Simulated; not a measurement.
# Gaps and forces of glassy 77ZrO2-23SiO2 (mol %) (90 atoms) up the ladder of functionals, part 2 of 4

What does exact exchange change in glassy 77ZrO2-23SiO2 (mol %) (90 atoms)?

Kohn-Sham DFT, PBE, PAW (set soft_2), plane waves.

The cell: 23 Zr, 7 Si and 60 O. The quench rate of 50 K/ps is orders of magnitude faster than experiment. The starting topology of bonds comes from the classical model. Only the Γ point is sampled, in a cell whose shortest periodic width is 11 Å.

So far. Step 2 (Plane-wave single point): The r.m.s. force component of 0.76 eV/Å and the pressure of 2.0 GPa set the scale for the differences below.

### 3. Functional HSE06

HSE06 mixes in a quarter of exact exchange at short range, which counters self-interaction, at a higher cost.

This step: Kohn-Sham DFT, HSE06, PAW (set soft_2), plane waves.

Input file input.yaml:

```yaml
crystal:
  lattice:
    - [10.55091, 0.0, 0.0]
    - [0.0, 10.55091, 0.0]
    - [0.0, 0.0, 10.55091]
  atoms:
    [... the 90 atom lines of step 2 ...]
kpoints:
  mp_grid: { grid: [1, 1, 1] }
hamiltonian:
  xc: hse06
scf:
  occupations: { method: fixed }
output:
  forces: true
  stress: true
  populations: true
  dos:
    method: { smearing: { sigma: 0.08 } }
    de: 0.1
    projected: { site_lists: { O: [O], Si: [Si], Zr: [Zr] } }
  eigenvalues: true
```

Launch:

```console
$ dft run input.yaml --threads 4 --pin off --max-ram 8192MiB --backend cpu --events-out ev --progress --plain --runs-dir out
```

Log:

```text
Warning: output.stress: scf.convergence.dr2_threshold = 1e-7 eV (the SCF's general default) is looser than the 1.6e-9 eV advised for a printed stress (1e-10 eV for each atom of the cell: 90, of which 16 are counted). What an SCF threshold leaves in a stress goes as its square root, and in the free energy as the threshold itself, and one threshold admits the most on a small cell: [...]
Warning: output.stress: scf.exx.energy_threshold = 1e-6 eV is looser than the 1.6e-7 eV advised for a stress under a hybrid functional (1e-8 eV for each atom of the cell: 90, of which 16 are counted). Every SCF of the exchange loop can meet its threshold on dr2 while the loop round them stops early: [...]
exact exchange: scf.exx.singularity resolves to wigner_seitz, which cuts the screened interaction at the faces of the exchange supercell's Wigner-Seitz cell, so that each pair interacts once, at the shortest of its separations (the periodic images that this leaves out come, [...]
[...]
davidson cushion auto → on  (no smearing: the cushion is to keep the highest requested band from converging to the state above it; pin scf.eigensolver.cushion to override)
Crystal: 90 atoms, lattice volume = 1174.545 Å³
Basis set: ecut = 420 eV, 22983 PW (Γ), exchange–correlation on 144×144×144 points (8 copies of the dense FFT grid, shifted against one another)
Bands: 422, of which v1, the nominal top of the filled ones, is band 332 counted from 1 (331 counted from 0)
Symmetry: 1 space group operations
[...]
k-points: 1
[...]
SCF iter   1: F=—  HF=-134854.365126 eV  |F-HF|=—  |Δ(HF+E_count)|=         —  Δρ=4.41e-3  dr2=2.04e-1  ethr=1.77e-3  ⟨swp⟩=9.0  Hψ=1992  notcnv=0
[...]
SCF iter   4: F=—  HF=-134854.392932 eV  |F-HF|=—  |Δ(HF+E_count)|=   3.70e-3  Δρ=9.70e-4  dr2=1.16e-2  ethr=2.22e-6  ⟨swp⟩=4.0  Hψ=1182  notcnv=0
SCF iter   5: F=-134854.391281 eV  HF=-134854.391242 eV  |F-HF|=3.86e-5  |Δ(HF+E_count)|=   1.69e-3  Δρ=2.42e-4  dr2=3.71e-4  ethr=1.75e-6  ⟨swp⟩=3.0  Hψ=1009  notcnv=0
SCF 1 stopped early in 5 iterations: F = -134854.391281 eV  dr2 = 3.71e-4
[...]
Exchange kernel: α = 0.2500, screened, ω = 0.2079 Å⁻¹, Wigner–Seitz truncation, v(0) = 930.6464 eV·Å³, q-mesh 1×1×1, nearest image of the exchange supercell L = 10.55 Å, pair-density grid 54×54×54, without the augmentation charges, whose exchange is taken in its separable form (sized by the pseudopotential files, [...]
Frozen-core exchange: fock
SCF iter   1: F=—  HF=-134905.247681 eV  |F-HF|=—  |Δ(HF+E_count)|=         —  Δρ=1.30e-2  dr2=3.39e0  ethr=5.58e-7  ⟨swp⟩=8.0  Hψ=2474  notcnv=0
[...]
SCF iter   7: F=—  HF=-134904.513801 eV  |F-HF|=—  |Δ(HF+E_count)|=   4.49e-3  Δρ=3.23e-4  dr2=1.09e-3  ethr=7.82e-8  ⟨swp⟩=5.0  Hψ=1406  notcnv=0
SCF iter   8: F=-134904.513474 eV  HF=-134904.513540 eV  |F-HF|=6.55e-5  |Δ(HF+E_count)|=   2.61e-4  Δρ=7.54e-5  dr2=8.95e-5  ethr=7.82e-8  ⟨swp⟩=3.0  Hψ=1185  notcnv=0
SCF 2 stopped early in 8 iterations: F = -134904.513474 eV  dr2 = 8.95e-5
  Residual-converged pass: ⟨swp⟩=4.0  Hψ=1365  notcnv=0  max |occ|·‖R‖ = 4.9e-6 eV (tolerance 6.7e-6 eV)  dr2=8.91e-5  dr2_onsite=3.15e-6  max |Δocc| = 0.0e0
[...]
hybrid outer 1: dexx = +3.984e-1 eV, tail = 4.24e-4 eV
[...]
Frozen-core exchange: fock
SCF iter   1: F=—  HF=-134904.509913 eV  |F-HF|=—  |Δ(HF+E_count)|=         —  Δρ=4.85e-5  dr2=1.45e-5  ethr=3.19e-7  ⟨swp⟩=5.0  Hψ=995  notcnv=0
[...]
SCF iter   6: F=—  HF=-134904.509921 eV  |F-HF|=—  |Δ(HF+E_count)|=   1.37e-7  Δρ=1.89e-6  dr2=3.40e-8  ethr=5.10e-12 (applied; sched 1.45e-12)  ⟨swp⟩=10.0  Hψ=1394  notcnv=0  defer=1
SCF iter   7: F=-134904.509921 eV  HF=-134904.509921 eV  |F-HF|=1.11e-9  |Δ(HF+E_count)|=   8.06e-9  Δρ=4.00e-7  dr2=1.83e-9  ethr=9.52e-12 (applied; sched 1.45e-12)  ⟨swp⟩=3.0  Hψ=948  notcnv=0
SCF 3 converged in 7 iterations: F = -134904.509921 eV  dr2 = 1.83e-9
[...]
hybrid outer 2: dexx = +8.584e-6 eV, tail = 4.73e-8 eV, Δε = 3.42e-3 eV (about 3.95e-5 eV left of the loop's levels), ΔF = 5.05e-3 eV/Å (tail 2.79e-4)
hybrid SCF converged: 2 outer / 15 inner (+5 warm-up), last move |dexx| = 8.58e-6 eV, tail = 4.73e-8 eV
Stability not checked: this state was not tested for a lower state beside it, because the functional holds exact exchange (a hybrid, or Hartree-Fock), whose exchange loop this test does not read (fock_operator; see scf.lower_state_search)
Free energy (F): -134904.509921 eV
Frozen-core exchange: fock
[...]
Internal energy: -134904.509921 eV  (E = F + TS)
E sigma→0 (E₀):  -134904.509921 eV
Fermi energy:    6.681173 eV
[...]
Σ components = -134904.509921   (vs F -134904.509921, Δ=0.00e0)
--- Forces (eV/Å), atoms counted from 1 ---
  atom   1  Zr    -1.45358052    -0.25811508     0.75178812
  atom   2  Zr     0.40446320     1.14102039     0.59148211
  atom   3  Zr     0.71350028     0.27903861    -1.02487038
  atom   4  Zr     0.05791548    -0.38743870     0.12513193
[...]
atom  90  O     -0.19926209    -0.16830504    -0.10229532
  max |Σ_I F_I| component: 1.57e-4 eV/Å
--- Stress (GPa, compression-positive) ---
       -2.172527       1.614510       2.771069
        1.614512      -4.494218       0.203817
        2.771069       0.203817      -3.493997
  P = ⅓ Tr σ = -3.3869 GPa (-33.869 kbar)
--- Band table (eV) ---
[...]
--- Löwdin populations: 90 sites ---
  site symbol       q [e]
     0     Zr     10.4035
     1     Zr     10.3014
     2     Zr     10.2009
[...]
89      O      6.7579
  spilling = 0.006524 (of n_electrons = 664.000000)
```

The job ended after 3.5 min (4 threads of Intel Xeon Platinum 8488C (Sapphire Rapids), shared host; peak memory 4.3 GiB).

The program notes that the exchange threshold is loose for the stress and the SCF threshold is loose for the stress.

Forces differ from the reference by 137 meV/Å r.m.s., 18 % of their size; the pressure by -5.4 GPa and the gap by +1.5 eV. It took 3.5 min and 20 cycles; the reference's time can't be set against it, since the two runs asked for unlike analyses.

The run gave:

| Property | Result |
| --- | --- |
| free energy | -134904.5099 eV |
| free energy per atom | -1498.9390 eV/atom |
| SCF cycles | 20 |
| pressure | -3.387 GPa |
| r.m.s. force component | 0.7418 eV/Å |
| longest force | 3.246 eV/Å |
| Fermi energy | 6.681 eV |
| gap (highest filled to lowest empty level) | 4.712 eV |
| spilling of the projection | 0.006524 |

Length of the force by element and coordination:

| element | coordination | atoms | mean length of the force (eV/Å) | spread | least | most |
| --- | --- | --- | --- | --- | --- | --- |
| O | all | 60 | 0.876 | 0.600 | 0.136 | 3.18 |
| O | 2 | 14 | 1.55 | 0.740 | 0.280 | 3.18 |
| O | 3 | 41 | 0.676 | 0.359 | 0.136 | 1.48 |
| O | 4 | 5 | 0.630 | 0.251 | 0.288 | 1.07 |
| Si | all | 7 | 1.49 | 0.879 | 0.336 | 3.15 |
| Zr | all | 23 | 1.45 | 0.710 | 0.411 | 3.25 |
| Zr | 5 | 2 | 1.61 | 0.128 | 1.48 | 1.74 |
| Zr | 6 | 14 | 1.60 | 0.688 | 0.812 | 3.25 |
| Zr | 7 | 7 | 1.11 | 0.733 | 0.411 | 2.53 |

Löwdin charges by element and coordination (they lack the spilled electrons, 0.048 e an atom on average):

```
element  coordination  atoms  mean charge (e)  spread   least    most
      O           all     60           -0.767  0.0362  -0.839  -0.691
      O             2     14           -0.794  0.0357  -0.839  -0.714
      O             3     41           -0.761  0.0315  -0.826  -0.691
      O             4      5           -0.746  0.0352  -0.807  -0.711
     Si           all      7             1.76  0.0257    1.73    1.80
     Zr           all     23             1.65  0.0526    1.56    1.80
     Zr             5      2             1.66  0.0149    1.65    1.68
     Zr             6     14             1.66   0.058    1.56    1.80
     Zr             7      7             1.64  0.0439    1.56    1.71
```

States in the cell by windows of 1 eV, zero at the Fermi level; the larger projections on atomic orbitals stand beside the total:

```csv
from (eV),to (eV),total,O p,Zr d
-10,-9,2.0,1.4,0.0
-9,-8,1.8,1.2,0.1
-8,-7,9.2,6.2,0.7
-7,-6,7.1,5.1,0.8
-6,-5,34.5,25.3,4.7
-5,-4,54.5,41.0,10.1
-4,-3,67.0,54.1,9.3
-3,-2,67.6,58.1,6.3
-2,-1,73.4,66.7,4.2
-1,0,42.3,39.5,1.7
0,1,0.6,0.5,0.0
1,4,0.0,0.0,0.0
4,5,8.5,0.9,7.2
```

The curve was stored every 0.100 eV, coarse against its broadening of 0.08 eV, so these counts are rough.

With fixed occupations the program's Fermi level is the highest filled level; weight inside the gap is the broadening of levels at its edges.

Between -26 and -10 eV lie 120 more states.

The stored curve holds about 480 of the 664 electrons; the rest, give or take the few that broadening carries across the Fermi level, lie in deeper levels below its range.

The levels nearest the highest filled one (over half full), pooled over k-points and spins:

```csv
level less the highest filled one (eV),occupation
-0.455,2
-0.383,2
-0.307,2
-0.157,2
-0.0863,2
0,2
4.71,0
4.84,0
4.95,0
4.98,0
5.08,0
5.09,0
```

### 4. Functional r2SCAN (500 eV)

The meta-GGA r2SCAN uses the kinetic energy density as well as the density and its gradient. Besides, the cutoff goes from 420 to 500 eV.

This step: Kohn-Sham DFT, r2SCAN, PAW (set soft_2), plane waves.

input.yaml: that of step 3 with these lines changed.

```diff
@@ -10,3 +10,3 @@
 hamiltonian:
-  xc: hse06
+  xc: r2scan
 scf:
```

Log:

```text
[...]
Crystal: 90 atoms, lattice volume = 1174.545 Å³
Basis set: ecut = 500 eV, 29855 PW (Γ), exchange–correlation on 320×320×320 points (64 copies of the dense FFT grid, shifted against one another)
Bands: 422, of which v1, the nominal top of the filled ones, is band 332 counted from 1 (331 counted from 0)
Symmetry: 1 space group operations
[...]
k-points: 1
[...]
SCF iter   1: F=—  HF=-135219.588250 eV  |F-HF|=—  |Δ(HF+E_count)|=         —  Δρ=1.40e-2  dr2=2.98e0  dr2_τ=6.11e0  ethr=1.77e-3  ⟨swp⟩=5.0  Hψ=1367  notcnv=0  defer=87
[...]
SCF iter   9: F=—  HF=-135221.030469 eV  |F-HF|=—  |Δ(HF+E_count)|=   1.02e-7  Δρ=7.37e-6  dr2=6.76e-7  dr2_τ=6.78e-8  ethr=6.97e-10  ⟨swp⟩=2.0  Hψ=581  notcnv=0  defer=82
SCF iter  10: F=-135221.030470 eV  HF=-135221.030470 eV  |F-HF|=4.03e-8  |Δ(HF+E_count)|=   9.00e-8  Δρ=2.49e-6  dr2=6.48e-8  dr2_τ=8.13e-9  ethr=1.51e-11  ⟨swp⟩=13.0  Hψ=2159  notcnv=0
SCF 1 converged in 10 iterations: F = -135221.030470 eV  dr2 = 6.48e-8
[...]
SCF converged after 10 iterations
Free energy (F): -135221.030470 eV
[...]
Internal energy: -135221.030470 eV  (E = F + TS)
E sigma→0 (E₀):  -135221.030470 eV
Fermi energy:    7.383231 eV
[...]
Σ components = -135221.030470   (vs F -135221.030470, Δ=0.00e0)
--- Forces (eV/Å), atoms counted from 1 ---
  atom   1  Zr    -1.42857276    -0.12941393     0.69129434
  atom   2  Zr     0.43572415     1.13914046     0.54638232
  atom   3  Zr     0.49772728     0.18879695    -1.04523142
  atom   4  Zr     0.06541750    -0.39751541     0.08951903
[...]
atom  90  O     -0.14152266    -0.15550801    -0.10121407
  max |Σ_I F_I| component: 8.40e-5 eV/Å
--- Stress (GPa, compression-positive) ---
       -0.536870       1.615513       2.767955
        1.615513      -2.881993       0.180752
        2.767955       0.180753      -1.871858
  P = ⅓ Tr σ = -1.7636 GPa (-17.636 kbar)
--- Band table (eV) ---
[...]
--- Löwdin populations: 90 sites ---
  site symbol       q [e]
     0     Zr     10.4622
     1     Zr     10.3672
     2     Zr     10.2733
[...]
89      O      6.7257
  spilling = 0.006127 (of n_electrons = 664.000000)
```

Wall time 30 s (4 threads); peak memory 3.5 GiB; 1.9 min of CPU time.

Forces differ from the reference by 109 meV/Å r.m.s., 14 % of their size; the pressure by -3.7 GPa and the gap by +0.42 eV. It took 30 s and 10 cycles; the reference's time can't be set against it, since the two runs asked for unlike analyses.

### 5. Functional LDA

LDA has no gradient correction and tends to overbind.

This step: Kohn-Sham DFT, LDA, PAW (set soft_2), plane waves.

input.yaml: that of step 4 with these lines changed.

```diff
@@ -10,3 +10,3 @@
 hamiltonian:
-  xc: r2scan
+  xc: lda
 scf:
```

Log:

```text
[...]
Crystal: 90 atoms, lattice volume = 1174.545 Å³
Basis set: ecut = 420 eV, 22983 PW (Γ)
Bands: 422, of which v1, the nominal top of the filled ones, is band 332 counted from 1 (331 counted from 0)
Symmetry: 1 space group operations
[...]
k-points: 1
[...]
SCF iter   1: F=—  HF=-131492.338690 eV  |F-HF|=—  |Δ(HF+E_count)|=         —  Δρ=1.64e-2  dr2=2.97e0  ethr=1.77e-3  ⟨swp⟩=5.0  Hψ=1417  notcnv=0  defer=87
[...]
SCF iter  10: F=—  HF=-131491.617315 eV  |F-HF|=—  |Δ(HF+E_count)|=   1.51e-7  Δρ=4.39e-6  dr2=2.34e-7  ethr=1.71e-10  ⟨swp⟩=2.0  Hψ=551  notcnv=0  defer=82
SCF iter  11: F=-131491.617315 eV  HF=-131491.617315 eV  |F-HF|=6.08e-9  |Δ(HF+E_count)|=   3.22e-8  Δρ=1.74e-6  dr2=4.13e-8  ethr=1.51e-11  ⟨swp⟩=14.0  Hψ=2149  notcnv=0
SCF 1 converged in 11 iterations: F = -131491.617315 eV  dr2 = 4.13e-8
[...]
SCF converged after 11 iterations
Free energy (F): -131491.617315 eV
[...]
Internal energy: -131491.617315 eV  (E = F + TS)
E sigma→0 (E₀):  -131491.617315 eV
Fermi energy:    7.318402 eV
[...]
Σ components = -131491.617315   (vs F -131491.617315, Δ=0.00e0)
--- Forces (eV/Å), atoms counted from 1 ---
  atom   1  Zr    -1.29679706    -0.19633764     0.61152936
  atom   2  Zr     0.38334390     0.94264685     0.46298747
  atom   3  Zr     0.73347850     0.26064831    -0.85829982
  atom   4  Zr     0.13775282    -0.30521746     0.01682684
[...]
atom  90  O     -0.21899695    -0.18903270    -0.11868999
  max |Σ_I F_I| component: 1.48e-4 eV/Å
--- Stress (GPa, compression-positive) ---
       -6.418051       1.502889       2.645147
        1.502889      -8.511447       0.196795
        2.645147       0.196795      -7.510710
  P = ⅓ Tr σ = -7.4801 GPa (-74.801 kbar)
--- Band table (eV) ---
[...]
--- Löwdin populations: 90 sites ---
  site symbol       q [e]
     0     Zr     10.6071
     1     Zr     10.5140
     2     Zr     10.4239
[...]
89      O      6.6542
  spilling = 0.006171 (of n_electrons = 664.000000)
```

Elapsed: 12 s, on 4 threads; peak memory 1.6 GiB; 45 s of CPU time.

Forces differ from the reference by 132 meV/Å r.m.s., 17 % of their size; the pressure by -9.5 GPa and the gap by -0.062 eV.

### 6. Functional PBE0

PBE0 mixes in a quarter of exact exchange at all ranges.

This step: Kohn-Sham DFT, PBE0, PAW (set soft_2), plane waves.

input.yaml: that of step 5 with these lines changed.

```diff
@@ -10,3 +10,3 @@
 hamiltonian:
-  xc: lda
+  xc: pbe0
 scf:
```

Log:

```text
[...]
Crystal: 90 atoms, lattice volume = 1174.545 Å³
Basis set: ecut = 420 eV, 22983 PW (Γ), exchange–correlation on 144×144×144 points (8 copies of the dense FFT grid, shifted against one another)
Bands: 422, of which v1, the nominal top of the filled ones, is band 332 counted from 1 (331 counted from 0)
Symmetry: 1 space group operations
[...]
k-points: 1
[...]
SCF iter   1: F=—  HF=-134854.360628 eV  |F-HF|=—  |Δ(HF+E_count)|=         —  Δρ=4.41e-3  dr2=2.03e-1  ethr=1.77e-3  ⟨swp⟩=9.0  Hψ=1992  notcnv=0
[...]
SCF iter   4: F=—  HF=-134854.388630 eV  |F-HF|=—  |Δ(HF+E_count)|=   3.70e-3  Δρ=9.69e-4  dr2=1.16e-2  ethr=2.22e-6  ⟨swp⟩=4.0  Hψ=1182  notcnv=0
SCF iter   5: F=-134854.386980 eV  HF=-134854.386942 eV  |F-HF|=3.80e-5  |Δ(HF+E_count)|=   1.69e-3  Δρ=2.41e-4  dr2=3.70e-4  ethr=1.75e-6  ⟨swp⟩=3.0  Hψ=1009  notcnv=0
SCF 1 stopped early in 5 iterations: F = -134854.386980 eV  dr2 = 3.70e-4
[...]
Frozen-core exchange: fock
SCF iter   1: F=—  HF=-134905.317721 eV  |F-HF|=—  |Δ(HF+E_count)|=         —  Δρ=1.27e-2  dr2=3.26e0  ethr=5.58e-7  ⟨swp⟩=8.0  Hψ=2479  notcnv=0
[...]
SCF iter   6: F=—  HF=-134904.721670 eV  |F-HF|=—  |Δ(HF+E_count)|=   8.15e-3  Δρ=4.24e-4  dr2=1.89e-3  ethr=5.58e-7  ⟨swp⟩=4.0  Hψ=1268  notcnv=0
SCF iter   7: F=-134904.721169 eV  HF=-134904.721217 eV  |F-HF|=4.82e-5  |Δ(HF+E_count)|=   4.53e-4  Δρ=1.10e-4  dr2=1.67e-4  ethr=2.67e-7  ⟨swp⟩=3.0  Hψ=943  notcnv=0
SCF 2 stopped early in 7 iterations: F = -134904.721169 eV  dr2 = 1.67e-4
[...]
hybrid outer 1: dexx = +5.526e-1 eV, tail = 6.29e-4 eV
Frozen-core exchange: fock
SCF iter   1: F=—  HF=-134904.718544 eV  |F-HF|=—  |Δ(HF+E_count)|=         —  Δρ=1.34e-4  dr2=2.22e-4  ethr=4.74e-7  ⟨swp⟩=4.0  Hψ=953  notcnv=0
[...]
SCF iter   6: F=—  HF=-134904.718503 eV  |F-HF|=—  |Δ(HF+E_count)|=   1.42e-7  Δρ=2.66e-6  dr2=1.05e-7  ethr=3.33e-11  ⟨swp⟩=4.0  Hψ=1278  notcnv=0
SCF iter   7: F=-134904.718503 eV  HF=-134904.718503 eV  |F-HF|=1.89e-9  |Δ(HF+E_count)|=   2.40e-8  Δρ=4.58e-7  dr2=4.17e-9  ethr=1.40e-11  ⟨swp⟩=3.0  Hψ=1036  notcnv=0
SCF 3 converged in 7 iterations: F = -134904.718503 eV  dr2 = 4.17e-9
[...]
Frozen-core exchange: fock
SCF iter   1: F=—  HF=-134904.718503 eV  |F-HF|=—  |Δ(HF+E_count)|=         —  Δρ=1.47e-6  dr2=8.36e-9  ethr=5.41e-11  ⟨swp⟩=9.0  Hψ=1128  notcnv=0
[...]
SCF iter   2: F=-134904.718503 eV  HF=-134904.718503 eV  |F-HF|=2.91e-10  |Δ(HF+E_count)|=   2.68e-9  Δρ=4.18e-7  dr2=1.00e-9  ethr=9.42e-12 (applied; sched 1.20e-12)  ⟨swp⟩=2.0  Hψ=929  notcnv=0
SCF 4 converged in 2 iterations: F = -134904.718503 eV  dr2 = 1.00e-9
[...]
Free energy (F): -134904.718503 eV
Frozen-core exchange: fock
[...]
Internal energy: -134904.718503 eV  (E = F + TS)
E sigma→0 (E₀):  -134904.718503 eV
Fermi energy:    6.285709 eV
[...]
Σ components = -134904.718503   (vs F -134904.718503, Δ=2.91e-11)
--- Forces (eV/Å), atoms counted from 1 ---
  atom   1  Zr    -1.45711655    -0.25184290     0.75880258
  atom   2  Zr     0.40593019     1.14794354     0.59240420
  atom   3  Zr     0.70079718     0.27429390    -1.03180311
  atom   4  Zr     0.05517423    -0.39156397     0.12886398
[...]
atom  90  O     -0.19954251    -0.16757985    -0.09990221
  max |Σ_I F_I| component: 9.42e-5 eV/Å
--- Stress (GPa, compression-positive) ---
       -2.169319       1.617128       2.783956
        1.617131      -4.503453       0.207246
        2.783956       0.207246      -3.498341
  P = ⅓ Tr σ = -3.3904 GPa (-33.904 kbar)
--- Band table (eV) ---
[...]
--- Löwdin populations: 90 sites ---
  site symbol       q [e]
     0     Zr     10.3993
     1     Zr     10.2973
     2     Zr     10.1962
[...]
89      O      6.7600
  spilling = 0.006537 (of n_electrons = 664.000000)
```

It took 4 min on 4 threads; peak memory 4.3 GiB; 15 min of CPU time.

Forces differ from the reference by 138 meV/Å r.m.s., 18 % of their size; the pressure by -5.4 GPa and the gap by +2.3 eV. It took 4 min and 21 cycles; the reference's time can't be set against it, since the two runs asked for unlike analyses.

[end of part 2 of 4]

[Logs are printed without paths, hosts, clocks, repeated set-up lines and the standing remarks that a program may print on its own settings, such as how far it seeks lower states.]

[Hosts, paths, dates, database ids (printed as entryN), source tags and the programs' standing remarks are cut or masked in the printed files.]
